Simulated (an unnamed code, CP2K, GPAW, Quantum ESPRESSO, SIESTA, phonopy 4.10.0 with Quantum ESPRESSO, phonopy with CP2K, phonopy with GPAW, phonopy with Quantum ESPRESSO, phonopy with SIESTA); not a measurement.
# YAlSe3 (Pm-3m): frozen phonons in the unit cell

Wanted: relaxed cell and Γ modes of YAlSe3 (Pm-3m), from more than one program.

Method: DFT LDA, scalar-relativistic, plane waves, JTH PAW pseudopotentials (first level), in Quantum ESPRESSO 7.5.

The structure was built from a prototype and need not be the compound's stable phase.

### 1. The starting structure

Symmetry: Pm-3m, No. 221, cubic system. Conventional cell: a = 4.929 Å, b = 4.929 Å, c = 4.929 Å, α = 90.00°, β = 90.00°, γ = 90.00°. Y has 12 Se at 3.49 Å nearest. Nearest to Al lie 6 Se at 2.46 Å. Se has 2 Al at 2.46 Å and 4 Y at 3.49 Å nearest. Farther neighbours and most contacts between anions are not listed.

As a file:

```cif
data_structure
_symmetry_space_group_name_H-M 'P 1'
_symmetry_Int_Tables_number 1
_cell_length_a 4.9294
_cell_length_b 4.9294
_cell_length_c 4.9294
_cell_angle_alpha 90.000
_cell_angle_beta 90.000
_cell_angle_gamma 90.000
_cell_volume 119.78
loop_
_atom_site_label
_atom_site_type_symbol
_atom_site_fract_x
_atom_site_fract_y
_atom_site_fract_z
_atom_site_occupancy
Y1 Y 0.00000 0.00000 0.00000 1
Al2 Al 0.50000 0.50000 0.50000 1
Se3 Se 0.50000 0.50000 0.00000 1
Se4 Se 0.50000 0.00000 0.50000 1
Se5 Se 0.00000 0.50000 0.50000 1
```

### 2. A first look

A cheap run with smearing and empty bands tells whether the crystal has a gap, which sets the smearing width and the k meshes later on.

This step: DFT LDA, scalar-relativistic, plane waves, PAW; PAW set soft_1 (unnamed code).

File input.yaml:

```yaml
crystal:
  lattice:
    - [4.9294, 0.0, 0.0]
    - [0.0, 4.9294, 0.0]
    - [0.0, 0.0, 4.9294]
  atoms:
    - { symbol: "Y", position: [0.0, 0.0, 0.0] }
    - { symbol: Al, position: [0.5, 0.5, 0.5] }
    - { symbol: Se, position: [0.5, 0.5, 0.0] }
    - { symbol: Se, position: [0.5, 0.0, 0.5] }
    - { symbol: Se, position: [0.0, 0.5, 0.5] }
kpoints:
  mp_grid: { grid: [4, 4, 4] }
hamiltonian:
  xc: lda
  pseudopotentials: { kind: paw, paw: { folder: soft_1 }, xc_functional: pbe }
scf:
  occupations: { method: gaussian, width: 0.1 }
output:
  forces: true
  stress: true
  eigenvalues: true
```

On the command line:

```console
> dft run input.yaml --threads 4 --pin off --max-ram 9216MiB --backend cpu --events-out ev --progress --plain --runs-dir out
```

Numbers of over 12 decimals in the logs are rounded to 6 here.

Output:

```text
Engine: dft, aarch64-unknown-linux-gnu
Pseudopotentials: kind: paw
Pseudopotential: Y, paw, valence charge 11, recommended cutoff 420 eV (normal), soft_1/Y.paw
Pseudopotential: Al, paw, valence charge 3, recommended cutoff 420 eV (normal), soft_1/Al.paw
Pseudopotential: Se, paw, valence charge 16, recommended cutoff 420 eV (normal), soft_1/Se.paw
Functional definition: SPW92
  exchange = slater_x
  correlation = pw_c
Crystal: 5 atoms, lattice volume = 119.779 Å³
Basis set: ecut = 420 eV, 2325 PW (Γ)
Bands: 38, of which v1, the nominal top of the filled ones, is band 31 counted from 1 (30 counted from 0)
Symmetry: 48 space group operations
Space group: Pm-3m (ITA 221), of the structure as read, at distance tolerance 4.9e-5 Å
k-points: 10 of 64
Non-local potential: Y, projectors of the file, l = 0: 3, l = 1: 2, l = 2: 2, l = 3: 1
Non-local potential: Al, projectors of the file, l = 0: 2, l = 1: 2, l = 2: 1
[...]
--- Forces (eV/Å), atoms counted from 1 ---
  atom   1  Y     -0.00000000     0.00000000     0.00000000
  atom   2  Al     0.00000000    -0.00000000    -0.00000000
  atom   3  Se    -0.00000000    -0.00000000     0.00000000
  atom   4  Se    -0.00000000     0.00000000     0.00000000
  atom   5  Se     0.00000000     0.00000000     0.00000000
  max |Σ_I F_I| component: 6.26e-30 eV/Å
--- Stress (GPa, compression-positive) ---
       -5.628992       0.000000       0.000000
        0.000000      -5.628992       0.000000
        0.000000       0.000000      -5.628992
  P = ⅓ Tr σ = -5.6290 GPa (-56.290 kbar)
--- Band table (eV; the first three rows and the last of 10) ---
  k-point 0: bands = [... 27 lower, 7.2159, 7.2159, 7.7549, 7.7549, 7.7549, 9.0685, 9.0685, 9.4466, ... 3 higher]
  k-point 1: bands = [... 27 lower, 6.6091, 6.6091, 7.4277, 7.4277, 8.3806, 9.4778, 9.5515, 10.2380, ... 3 higher]
  k-point 2: bands = [... 27 lower, 6.1099, 6.1099, 7.1764, 7.1764, 9.6691, 9.8577, 10.8277, 11.1224, ... 3 higher]
  k-point 9: bands = [... 27 lower, 7.2641, 8.8349, 8.8349, 8.8349, 9.1009, 9.8963, 9.8963, 9.8963, ... 3 higher]
[key lines of the parts left out:]
SCF converged after 8 iterations
Free energy (F): -20412.269755 eV
Fermi energy:    8.551602 eV
```

It took 1.6 s on 4 threads of Arm Neoverse N1, shared host; peak memory 0.39 GiB; 5.5 s of CPU time.

Worked out from the results:

| Item | Value |
| --- | --- |
| pressure | -5.629 GPa |
| volume per atom | 23.96 Å³ |
| gap on the k-mesh | 0 eV |

No gap opens on this mesh, so smearing is kept; the start stands at -5.6 GPa.

### 3. Relaxing the cell, Quantum ESPRESSO LDA

A level has its own equilibrium cell, which is sought here; levels that aren't relaxed below take the first one's cell. Plane waves with JTH PAW potentials: the basis doesn't move with the atoms and converges with the cutoff.

This step: DFT LDA, scalar-relativistic, plane waves, JTH PAW pseudopotentials (Quantum ESPRESSO 7.5).

File relax.py:

```python
import os
import numpy as np
from ase.io import read, write
from ase.calculators.espresso import Espresso, EspressoProfile
from ase.constraints import FixSymmetry
from ase.optimize import BFGS
from ase.filters import FrechetCellFilter

def calculator(label):
    return Espresso(profile=EspressoProfile(command='mpirun -n 4 pw.x -nk 4', pseudo_dir=os.path.abspath('pseudo')), directory=label,
                    pseudopotentials={'Y': 'Y.upf', 'Al': 'Al.upf', 'Se': 'Se.upf'}, kpts=(8, 8, 8),
                    input_data=dict(ecutwfc=54.0, ecutrho=270.0, occupations='smearing', smearing='fd', degauss=0.00735, conv_thr=1e-10,
                                    mixing_beta=0.7, electron_maxstep=200, tprnfor=True, tstress=True, disk_io='none'))

atoms = read('POSCAR')
atoms.set_constraint(FixSymmetry(atoms, symprec=1e-3))
atoms.calc = calculator('relax')
opt = BFGS(FrechetCellFilter(atoms), trajectory='relax.traj')
if not opt.run(fmax=0.002, steps=80):
    raise RuntimeError('relaxation not converged')
print('cell', atoms.cell.cellpar().round(4), 'volume per atom', round(atoms.get_volume() / len(atoms), 4))
```

File POSCAR:

```
Y  Al Se
 1.0000000000000000
     4.9294000000000002    0.0000000000000000    0.0000000000000000
     0.0000000000000000    4.9294000000000002    0.0000000000000000
     0.0000000000000000    0.0000000000000000    4.9294000000000002
 Y   Al  Se 
   1   1   3
Direct
  0.0000000000000000  0.0000000000000000  0.0000000000000000
  0.5000000000000000  0.5000000000000000  0.5000000000000000
  0.5000000000000000  0.5000000000000000  0.0000000000000000
  0.5000000000000000  0.0000000000000000  0.5000000000000000
  0.0000000000000000  0.5000000000000000  0.5000000000000000
```

On the command line:

```console
> python relax.py
```

Output:

```text
[clock times left out]
Step          Energy          fmax
BFGS:    0   -11721.416297        0.834743
BFGS:    1   -11721.444998        0.770592
BFGS:    2   -11721.596810        0.092103
BFGS:    3   -11721.598740        0.008413
BFGS:    4   -11721.598758        0.000061
cell [ 4.7922  4.7922  4.7922 90.     90.     90.    ] volume per atom 22.0105
```

The steps of the relaxation:

```csv
step,energy less that of the first step (eV),volume (Å³)
1,0.0000,119.78
2,-0.0287,118.93
3,-0.1805,109.13
4,-0.1824,110.14
5,-0.1825,110.05
```

```csv
"conventional cell, symmetrised",before,after,change
a (Å),4.929,4.792,-2.8 %
b (Å),4.929,4.792,-2.8 %
c (Å),4.929,4.792,-2.8 %
volume (Å³/atom),23.96,22.01,-8.1 %
```

The relaxed structure:

```xyz
5
Lattice="4.7922 0.0000 0.0000 0.0000 4.7922 0.0000 0.0000 0.0000 4.7922" Properties=species:S:1:pos:R:3 pbc="T T T"
Y     0.0000    0.0000    0.0000
Al    2.3961    2.3961    2.3961
Se    2.3961    2.3961    0.0000
Se    2.3961    0.0000    2.3961
Se    0.0000    2.3961    2.3961
```

Worked out from the results:

```yaml
volume_per_atom: 22.01 Å³
```

The cutoff is raised for this step, since the stress converges more slowly than the forces and a low one would shrink the cell.

### 4. Displaced cells, Quantum ESPRESSO LDA (own cell)

At the zone centre all cells move alike, so single atoms of the unit cell are moved, by 0.02 Å along the few directions that symmetry leaves unlike.

File forces.py:

```python
import os
import numpy as np
from ase.io import read, write
from ase.calculators.espresso import Espresso, EspressoProfile
from glob import glob

def calculator(label):
    return Espresso(profile=EspressoProfile(command='mpirun -n 4 pw.x -nk 4', pseudo_dir=os.path.abspath('pseudo')), directory=label,
                    pseudopotentials={'Y': 'Y.upf', 'Al': 'Al.upf', 'Se': 'Se.upf'}, kpts=(8, 8, 8),
                    input_data=dict(ecutwfc=40.0, ecutrho=200.0, occupations='smearing', smearing='fd', degauss=0.00735, conv_thr=1e-10,
                                    mixing_beta=0.7, electron_maxstep=200, tprnfor=True, tstress=False, disk_io='none'))

forces = []
for name in sorted(glob('POSCAR-*')):
    atoms = read(name, format='vasp')
    atoms.calc = calculator(name.replace('POSCAR', 'disp'))
    forces.append(atoms.get_forces())
    print(name, 'energy', round(atoms.get_potential_energy(), 6), 'eV  largest force', round(float(abs(forces[-1]).max()), 5), 'eV/A', flush=True)
np.save('forces.npy', np.array(forces))
```

File POSCAR:

```
Y  Al Se
 1.0000000000000000
     4.7921828999999985    0.0000000000000000    0.0000000000000000
     0.0000000000000000    4.7921828999999985    0.0000000000000000
     0.0000000000000000    0.0000000000000000    4.7921828999999985
 Y   Al  Se 
   1   1   3
Direct
  0.0000000000000000  0.0000000000000000  0.0000000000000000
  0.5000000000000000  0.5000000000000000  0.5000000000000000
  0.5000000000000000  0.5000000000000000  0.0000000000000000
  0.5000000000000000  0.0000000000000000  0.5000000000000000
  0.0000000000000000  0.5000000000000000  0.5000000000000000
```

File displace.py:

```python
import phonopy
from phonopy.interface.calculator import read_crystal_structure, write_supercells_with_displacements

cell, info = read_crystal_structure('POSCAR', interface_mode='vasp')
ph = phonopy.Phonopy(cell, supercell_matrix=[1, 1, 1], primitive_matrix='P')
ph.generate_displacements(distance=0.02)
write_supercells_with_displacements('vasp', ph.supercell, ph.supercells_with_displacements)
ph.save('phonopy_disp.yaml')
print(len(ph.supercells_with_displacements), 'displaced supercells of', len(ph.supercell), 'atoms')
```

On the command line:

```console
> python displace.py
> python forces.py
```

Output:

```text
POSCAR-001 energy -11721.592363 eV  largest force 0.06267 eV/A
POSCAR-002 energy -11721.590199 eV  largest force 0.20229 eV/A
POSCAR-003 energy -11721.590512 eV  largest force 0.20428 eV/A
```

The largest force components lie between 0.063 and 0.20 eV/Å. The forces are taken at 40 Ry, well under the cutoff of the relaxation, so they carry a larger basis error.

### 5. From forces to phonons, Quantum ESPRESSO LDA (own cell)

Forces over shifts give the constants, symmetry fills in the rest, and the drift of the forces is removed so that the acoustic modes vanish at Γ.

File phonons.py:

```python
import numpy as np
import phonopy

ph = phonopy.load('phonopy_disp.yaml', produce_fc=False, is_nac=False)
f = np.load('forces.npy')
ph.forces = f - f.mean(axis=1, keepdims=True)
ph.produce_force_constants()
ph.symmetrize_force_constants()
ph.run_qpoints([[0, 0, 0]])
print('THz', np.round(ph.qpoints.frequencies[0], 3))
ph.set_irreps([0, 0, 0], degeneracy_tolerance=0.05)
ph.show_irreps()
```

On the command line:

```console
> python phonons.py
```

Output:

```text
THz [-3.792 -3.792 -3.792 -3.23  -3.23  -3.23  -0.    -0.     0.     1.778
  1.778  1.778 10.667 10.667 10.667]

-------------------------------
  Irreducible representations
-------------------------------
q-point: [0. 0. 0.]
Point group: m-3m
Point group at q-point: m-3m

Original rotation matrices:

     1         2         3         4         5         6
 --------  --------  --------  --------  --------  --------
  1  0  0  -1  0  0   0 -1  0   0  1  0  -1  0  0   1  0  0
  0  1  0   0 -1  0   1  0  0  -1  0  0   0 -1  0   0  1  0
  0  0  1   0  0 -1   0  0  1   0  0 -1   0  0  1   0  0 -1

     7         8         9        10        11        12
 --------  --------  --------  --------  --------  --------
  0  1  0   0 -1  0   1  0  0  -1  0  0   0 -1  0   0  1  0
 -1  0  0   1  0  0   0 -1  0   0  1  0  -1  0  0   1  0  0
  0  0  1   0  0 -1   0  0 -1   0  0  1   0  0 -1   0  0  1

    13        14        15        16        17        18
 --------  --------  --------  --------  --------  --------
 -1  0  0   1  0  0   0  1  0   0 -1  0   0  0  1   0  0 -1
  0  1  0   0 -1  0   1  0  0  -1  0  0   1  0  0  -1  0  0
  0  0 -1   0  0  1   0  0 -1   0  0  1   0  1  0   0 -1  0

    19        20        21        22        23        24
 --------  --------  --------  --------  --------  --------
  0  0  1   0  0 -1   0  0  1   0  0 -1   0  0  1   0  0 -1
  0 -1  0   0  1  0  -1  0  0   1  0  0   0  1  0   0 -1  0
  1  0  0  -1  0  0   0 -1  0   0  1  0  -1  0  0   1  0  0

    25        26        27        28        29        30
 --------  --------  --------  --------  --------  --------
  0  0 -1   0  0  1   0  0 -1   0  0  1   0  0 -1   0  0  1
  1  0  0  -1  0  0   0 -1  0   0  1  0  -1  0  0   1  0  0
  0 -1  0   0  1  0  -1  0  0   1  0  0   0  1  0   0 -1  0

    31        32        33        34        35        36
 --------  --------  --------  --------  --------  --------
  0  0 -1   0  0  1   0  1  0   0 -1  0   1  0  0  -1  0  0
[...]
37        38        39        40        41        42
 --------  --------  --------  --------  --------  --------
[...]
43        44        45        46        47        48
 --------  --------  --------  --------  --------  --------
[...]
Transformation matrix:

 1.000  0.000  0.000
 0.000  1.000  0.000
 0.000  0.000  1.000

Rotation matrices after transformation matrix:

     E         i        C4        S4       C4^2       sgh
 --------  --------  --------  --------  --------  --------
[...]
C4        S4       C4^2       sgh       C2        sgd
 --------  --------  --------  --------  --------  --------
[...]
C4^2       sgh       C2        sgd       C3        S6
 --------  --------  --------  --------  --------  --------
[...]
C2        sgd       C3        S6        C4        S4
 --------  --------  --------  --------  --------  --------
[...]
C3        S6        C2        sgd       C3        S6
 --------  --------  --------  --------  --------  --------
[...]
C4        S4        C3        S6        C4        S4
 --------  --------  --------  --------  --------  --------
[...]
0  1  0   0 -1  0   0  0  1   0  0 -1   0  0  1   0  0 -1
  1  0  0  -1  0  0   1  0  0  -1  0  0   0 -1  0   0  1  0

    C3        S6        C2        sgd       C3        S6
 --------  --------  --------  --------  --------  --------
  0 -1  0   0  1  0  -1  0  0   1  0  0   0 -1  0   0  1  0
  0  0  1   0  0 -1   0  0  1   0  0 -1   0  0 -1   0  0  1
 -1  0  0   1  0  0   0  1  0   0 -1  0   1  0  0  -1  0  0

    C2        sgd       C3        S6        C4        S4
 --------  --------  --------  --------  --------  --------
 -1  0  0   1  0  0   0  1  0   0 -1  0   1  0  0  -1  0  0
  0  0 -1   0  0  1   0  0 -1   0  0  1   0  0 -1   0  0  1
  0 -1  0   0  1  0  -1  0  0   1  0  0   0  1  0   0 -1  0

Character table:

  1 (  -3.792): T1u
    ( 3,   0.0) ( 3, 180.0) ( 1,   0.0) ( 1, 180.0) ( 1, 180.0) ( 1,   0.0)
    ( 1,   0.0) ( 1, 180.0) ( 1, 180.0) ( 1,   0.0) ( 1, 180.0) ( 1,   0.0)
    ( 1, 180.0) ( 1,   0.0) ( 1, 180.0) ( 1,   0.0) ( 0,   0.0) ( 0,   0.0)
    ( 1, 180.0) ( 1,   0.0) ( 0,   0.0) ( 0,   0.0) ( 1,   0.0) ( 1, 180.0)
    ( 0,   0.0) ( 0,   0.0) ( 1, 180.0) ( 1,   0.0) ( 0,   0.0) ( 0,   0.0)
    ( 1,   0.0) ( 1, 180.0) ( 0,   0.0) ( 0,   0.0) ( 1,   0.0) ( 1, 180.0)
    ( 0,   0.0) ( 0,   0.0) ( 1, 180.0) ( 1,   0.0) ( 0,   0.0) ( 0,   0.0)
    ( 1, 180.0) ( 1,   0.0) ( 0,   0.0) ( 0,   0.0) ( 1,   0.0) ( 1, 180.0)

  4 (  -3.230): T2u
    ( 3,   0.0) ( 3, 180.0) ( 1, 180.0) ( 1,   0.0) ( 1, 180.0) ( 1,   0.0)
    ( 1, 180.0) ( 1,   0.0) ( 1, 180.0) ( 1,   0.0) ( 1,   0.0) ( 1, 180.0)
    ( 1, 180.0) ( 1,   0.0) ( 1,   0.0) ( 1, 180.0) ( 0,   0.0) ( 0,   0.0)
    ( 1,   0.0) ( 1, 180.0) ( 0,   0.0) ( 0,   0.0) ( 1, 180.0) ( 1,   0.0)
    ( 0,   0.0) ( 0,   0.0) ( 1,   0.0) ( 1, 180.0) ( 0,   0.0) ( 0,   0.0)
    ( 1, 180.0) ( 1,   0.0) ( 0,   0.0) ( 0,   0.0) ( 1, 180.0) ( 1,   0.0)
    ( 0,   0.0) ( 0,   0.0) ( 1,   0.0) ( 1, 180.0) ( 0,   0.0) ( 0,   0.0)
    ( 1,   0.0) ( 1, 180.0) ( 0,   0.0) ( 0,   0.0) ( 1, 180.0) ( 1,   0.0)

  7 (  -0.000): T1u
[...]
10 (   1.778): T1u
[...]
13 (  10.667): T1u
    ( 3,   0.0) ( 3, 180.0) ( 1,   0.0) ( 1, 180.0) ( 1, 180.0) ( 1,   0.0)
    ( 1,   0.0) ( 1, 180.0) ( 1, 180.0) ( 1,   0.0) ( 1, 180.0) ( 1,   0.0)
    ( 1, 180.0) ( 1,   0.0) ( 1, 180.0) ( 1,   0.0) ( 0,   0.0) ( 0,   0.0)
    ( 1, 180.0) ( 1,   0.0) ( 0,   0.0) ( 0,   0.0) ( 1,   0.0) ( 1, 180.0)
    ( 0,   0.0) ( 0,   0.0) ( 1, 180.0) ( 1,   0.0) ( 0,   0.0) ( 0,   0.0)
    ( 1,   0.0) ( 1, 180.0) ( 0,   0.0) ( 0,   0.0) ( 1,   0.0) ( 1, 180.0)
    ( 0,   0.0) ( 0,   0.0) ( 1, 180.0) ( 1,   0.0) ( 0,   0.0) ( 0,   0.0)
    ( 1, 180.0) ( 1,   0.0) ( 0,   0.0) ( 0,   0.0) ( 1,   0.0) ( 1, 180.0)
```

Numbers from this step:

```
highest optical zone-centre mode (no LO-TO term) : 355.8 cm⁻¹
lowest optical zone-centre mode                  : -126.5 cm⁻¹
```

No LO-TO term; unit eigenvectors of the mass-weighted matrix. Modes at Γ, with each element's share of the kinetic energy (negative means imaginary):

```csv
mode,frequency (cm⁻¹),symmetry,Y %,Al %,Se %
1,-126.5,T1u,63,1,37
2,-126.5,T1u,63,1,37
3,-126.5,T1u,63,1,37
4,-107.7,T2u,0,0,100
5,-107.7,T2u,0,0,100
6,-107.7,T2u,0,0,100
7,0.0,T1u,25,8,67
8,0.0,T1u,25,8,67
9,0.0,T1u,25,8,67
10,59.3,T1u,12,31,56
11,59.3,T1u,12,31,56
12,59.3,T1u,12,31,56
13,355.8,T1u,0,60,40
14,355.8,T1u,0,60,40
15,355.8,T1u,0,60,40
```

Displacements in mode 1 (-126.5 cm⁻¹), the largest set to 1:
```
Y1   0.00  0.17  1.00
Al2  0.00  0.03  0.17
Se3  0.00 -0.10 -0.03
Se4  0.00 -0.01 -0.58
Se5  0.00 -0.10 -0.58
```

Displacements in mode 10 (59.3 cm⁻¹), the largest set to 1:
```
Y1  -0.34  0.00  0.00
Al2  1.00  0.00  0.00
Se3 -0.30  0.00  0.00
Se4 -0.30  0.00  0.00
Se5  0.65  0.00  0.00
```

The lowest optical mode at Γ is imaginary, 126i cm⁻¹.

### 6. Relaxing the cell, GPAW LDA

A level has its own equilibrium cell, which is sought here; levels that aren't relaxed below take the first one's cell. Plane waves don't move with the atoms and converge with the cutoff; the PAW setups add fixed atomic parts.

This step: DFT LDA, scalar-relativistic, plane waves, GPAW PAW setups (GPAW 26.7.0).

File relax.py:

```python
import os
import numpy as np
from ase.io import read, write
from gpaw import GPAW, PW, FermiDirac
from ase.constraints import FixSymmetry
from ase.optimize import BFGS
from ase.filters import FrechetCellFilter

def calculator(label):
    return GPAW(mode=PW(650), xc='LDA', kpts={'size': (8, 8, 8), 'gamma': True}, occupations=FermiDirac(0.1),
                convergence={'forces': 1e-4, 'density': 1e-7}, maxiter=200, txt=label + '.txt')

atoms = read('POSCAR')
atoms.set_constraint(FixSymmetry(atoms, symprec=1e-3))
atoms.calc = calculator('relax')
opt = BFGS(FrechetCellFilter(atoms), trajectory='relax.traj')
if not opt.run(fmax=0.002, steps=80):
    raise RuntimeError('relaxation not converged')
print('cell', atoms.cell.cellpar().round(4), 'volume per atom', round(atoms.get_volume() / len(atoms), 4))
```

POSCAR is that of step 4.

On the command line:

```console
> mpirun -n 4 gpaw python relax.py
```

Output:

```text
[clock times left out]
Step          Energy          fmax
BFGS:    0      -26.101478        0.018512
BFGS:    1      -26.101492        0.016779
BFGS:    2      -26.101572        0.000021
cell [ 4.7949  4.7949  4.7949 90.     90.     90.    ] volume per atom 22.0478
cell [ 4.7949  4.7949  4.7949 90.     90.     90.    ] volume per atom 22.0478
cell [ 4.7949  4.7949  4.7949 90.     90.     90.    ] volume per atom 22.0478
cell [ 4.7949  4.7949  4.7949 90.     90.     90.    ] volume per atom 22.0478
```

Little changed from the start: no atom moved by 0.005 Å and no cell edge by 0.1 %.

Worked out from the results:

```
volume per atom : 22.05 Å³
```

Its volume is 0.2 % above that of the first level. The cutoff is raised for this step, since the stress converges more slowly than the forces and a low one would shrink the cell.

[end of part 1 of 3]

[Host names and launcher messages were left out of these logs when they were recorded.]

[Logs are printed without paths, hosts, clocks, repeated set-up lines and the standing remarks that a program may print on its own settings, such as how far it seeks lower states.]

[Hosts, paths, dates, database ids (printed as entryN), source tags and the programs' standing remarks are cut or masked in the printed files.]
